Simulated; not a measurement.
In doubt: one-shot GW on d or f shells is unsure, so the values of those runs are not to be relied on.

Rows from a G0W0 calculation on NiS2 (pentagonal sheet) (G0W0 on PBE, plane waves, PAW; 4×4×1 mesh, 844 empty bands, screening to 65 eV), in eV. Spin-orbit coupling is left out.

```tsv
row	k	band	start	Σx	Σc at the solution	Vxc
A	Γ	v2	-5.757	-38.298	6.349	-31.913
B	Γ	v1	-5.285	-33.906	5.610	-28.138
C	Γ	c1	-4.005	-24.515	-1.917	-27.213
D	Γ	c2	-3.133	-10.120	-4.094	-14.934
E	(-0.500, -0.500, 0.000)	v1	-6.040	-39.323	7.734	-31.493
F	(-0.500, -0.500, 0.000)	c1	-4.471	-26.109	-2.009	-29.075
```

Question: Give the quasiparticle energies and the shift of each level.

The quasiparticle equation reads E = start + Σx + Σc(E) − Vxc.

```tsv
row	E (eV)	shift (eV)
A	-5.792	−0.036
B	-5.442	−0.157
C	-3.225	+0.780
D	-2.413	+0.720
E	-6.136	−0.096
F	-3.514	+0.957
```

The gap over the computed points goes from 0.81 eV to 1.93 eV.

Limits: not at the basis limit; coarse mesh for a sheet; no spin polarisation; d states lean on the start.

The run (G0W0, PBE, NiS2, 6 atoms, k-mesh 4×4×1, cutoff 420 eV, 844 empty bands, screening cutoff 65 eV, contour deformation) took 4.3 min on 8 threads of Intel Xeon 6975P-C (Granite Rapids), shared host.

[Paths, hosts, dates, memory and timing lines, banners, echoed tables and standing remarks are left out of the program output.]

[Logs are printed without paths, hosts, clocks, repeated set-up lines and the standing remarks that a program may print on its own settings, such as how far it seeks lower states.]

[Runs of the session that timed out or met a known fault of the program may be left out.]

[Cells called generated may have been cut or substituted from an entry of the Crystallography Open Database or the Materials Project.]

[Hosts, paths, dates, database ids (printed as entryN), source tags and the programs' standing remarks are cut or masked in the printed files.]
